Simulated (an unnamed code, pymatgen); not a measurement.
# What cell gives these lines?

The list is the powder pattern of one crystalline phase, taken with neutrons of λ = 1.594 Å (absorption by Ir left out). Its formula is Na2Ir. Its calculated density is 5.04 g/cm³.

Simulated with pymatgen: kinematic powder neutron diffraction, constant wavelength, bound coherent scattering lengths of natural elements, Lorentz factor 1/(sin² θ cos θ), nuclear scattering alone; no thermal factor. Listed are lines of intensity 1 or more between 10° and 90°.

| 2θ (°) | I |
| --- | --- |
| 23.443 | 60.3 |
| 27.134 | 3.4 |
| 38.751 | 100.0 |
| 45.787 | 52.5 |
| 47.947 | 1.6 |
| 55.961 | 26.7 |
| 61.496 | 32.6 |
| 63.276 | 3.1 |
| 70.145 | 76.8 |
| 75.102 | 33.1 |
| 83.136 | 31.5 |
| 87.881 | 42.2 |
| 89.458 | 2.6 |

**Task.** Index the lines, give the cell and say what the absences tell of the space group.

Take 1/d² = (2 sin θ/λ)² for each line. The values are whole multiples N of one number, 0.021658 Å⁻², so the metric is cubic with N = h² + k² + l².

```
2θ (°)  1/d² (Å⁻²)   N       hkl  a = d√N (Å)
23.443     0.06497   3       111       6.7950
27.134     0.08663   4       200       6.7951
38.751     0.17327   8       220       6.7949
45.787     0.23825  11       311       6.7949
47.947     0.25990  12       222       6.7950
55.961     0.34653  16       400       6.7950
61.496     0.41150  19       331       6.7950
63.276     0.43317  20       420       6.7949
70.145     0.51980  24       422       6.7950
75.102     0.58477  27  511, 333       6.7950
83.136     0.69307  32       440       6.7950
87.881     0.75804  35       531       6.7950
89.458     0.77970  36  442, 600       6.7950
```

Cell: a = 6.7950 Å; volume 313.7 Å³.

All indices obey h, k, l all odd or all even, so the lattice is face-centred (F). The space group sets no further condition on zones or rows. Absences alone leave F23, Fm-3, F432, F-43m and Fm-3m; intensities must choose among them.

Z = ρV/(1.6605 M) = 5.04 × 313.7/(1.6605 × 238.20) = 4.00, so Z = 4.

The structure behind the pattern is Na2Ir in Fm-3m (no. 225):

| site | atom | x | y | z |
| --- | --- | --- | --- | --- |
| 4a | Ir | 0 | 0 | 0 |
| 8c | Na | 1/4 | 3/4 | 3/4 |

The structure is made up (other elements in a known structure type) and was relaxed with DFT (PBEsol) in that symmetry; it need not be stable.

Wall times of the underlying runs (Na2Ir), all on 4 threads of Intel Xeon Platinum 8375C at 2.90GHz (Ice Lake), shared host:

| program | run | level | atoms | k-mesh | cutoff | wall time |
| --- | --- | --- | --- | --- | --- | --- |
| pymatgen | neutron powder pattern | – | – | – | – | 1.5 s |
| unnamed code | cell relaxation | PBEsol | 3 | 7×7×7 | 420 eV | 4.9 s |

[Logs are printed without paths, hosts, clocks, repeated set-up lines and the standing remarks that a program may print on its own settings, such as how far it seeks lower states.]

[A formula made up here can match a known compound.]
